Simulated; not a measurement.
**1T-PdTe2 monolayer in a perpendicular field**

Wanted: the out-of-plane response of the 1T-PdTe2 monolayer. A positive field points along +c.

Method: plane-wave DFT, PBE-D3(BJ), built-in PAW.

## 1. The structure

The cell holds 3 atoms: 2 Te and 1 Pd. Its edges and angles: a = 4.030 Å, b = 4.030 Å, c = 36.041 Å, α = 90.0°, β = 90.0°, γ = 120.0°. Vacuum lies along c.

## 2. Relaxation

The starting cell is a guess, so the in-plane lattice and the atoms are relaxed first, with the slab cut off from its images along the normal.

input.yaml reads:

```yaml
crystal:
  lattice:
    - [4.03, 0.0, 0.0]
    - [-2.015, 3.4900823773, 0.0]
    - [0.0, 0.0, 36.0409979678]
  atoms:
    - { symbol: Te, position: [0.6666666667, 0.3333333333, 0.4647485071] }
    - { symbol: Pd, position: [0.0, 0.0, 0.5] }
    - { symbol: Te, position: [0.3333333333, 0.6666666667, 0.5352514929] }
  periodic: [true, true, false]
kpoints:
  mp_grid: { grid: [12, 12, 1] }
hamiltonian:
  xc: pbe
  dispersion: d3bj
scf:
  occupations: { method: fermi_dirac, width: 0.05 }
  convergence: { dr2_threshold: 1.0e-09 }
relax:
  f_tol: 0.004
  max_steps: 90
  cell: {}
output:
  write_potential: true
  write_density: true
  volumetric_format: npy
```

Started as:

```
dft run input.yaml --threads 2 --pin off --max-ram 3072MiB --backend cpu --events-out ev --progress --plain --runs-dir out
```

Then come: atoms held, field 0, start network; single point, field 0.03 V/Å; atoms held, field -0.03 V/Å; single point, field 0.15 V/Å; single point, field 0.25 V/Å; atoms held, field -0.25 V/Å; response, atoms held; varying the input: kpoints.mp_grid.shift = [0.5, 0.5, 0.0]; varying the input. Settings of the main run: cutoff 420 eV, 12×12×1 k-mesh, smearing width 0.02585 eV, 1 layers, stack 1T-PdTe2 monolayer, PAW set soft 2.

What does the calculation give for the equivalent conductor thickness, atoms held?

The induced dipole equals that of a perfect conductor 5.62 Å thick, while the outer atoms lie 2.82 Å apart; an out-of-plane ε follows only once a thickness t is chosen, by 1 − 1/ε = 5.62 Å / t. The gap stays within 0.01 eV of 0.13 eV over the fields run, up to 0.25 V/Å in size. Semilocal functionals give gaps that are too small, and excitons are not included.

- gap without field: 0.128 eV
- ionisation energy, upper face: 4.48 eV
- electron affinity, upper face: 4.35 eV
- equivalent conductor thickness, atoms held: 5.62 Å

Spin-orbit coupling is left out, which matters for the bands of elements this heavy.

Wall times in the study that this comes from, which may hold more runs than are used here (PBE-D3(BJ), Te2Pd, 3 atoms, k-mesh 12×12×1, cutoff 420 eV), all on 2 threads of Intel Xeon Platinum 8375C at 2.90GHz (Ice Lake), shared host:

| run | runs | wall time |
| --- | --- | --- |
| cell relaxation | 1 | 56 s |
| SCF, bands and DOS | 2 | 24 to 28 s each |
| SCF and bands | 4 | 14 to 19 s each |
| SCF and bands (altered settings) | 2 | 24 to 41 s each |

[Logs are printed without paths, hosts, clocks, repeated set-up lines and the standing remarks that a program may print on its own settings, such as how far it seeks lower states.]

[Hosts, paths, dates, database ids (printed as entryN), source tags and the programs' standing remarks are cut or masked in the printed files.]

[Maps of the electrostatic potential energy from the program leave out the sawtooth potential of an applied field or a dipole correction, so their vacuum need not be flat; planar profiles and work functions include it.]
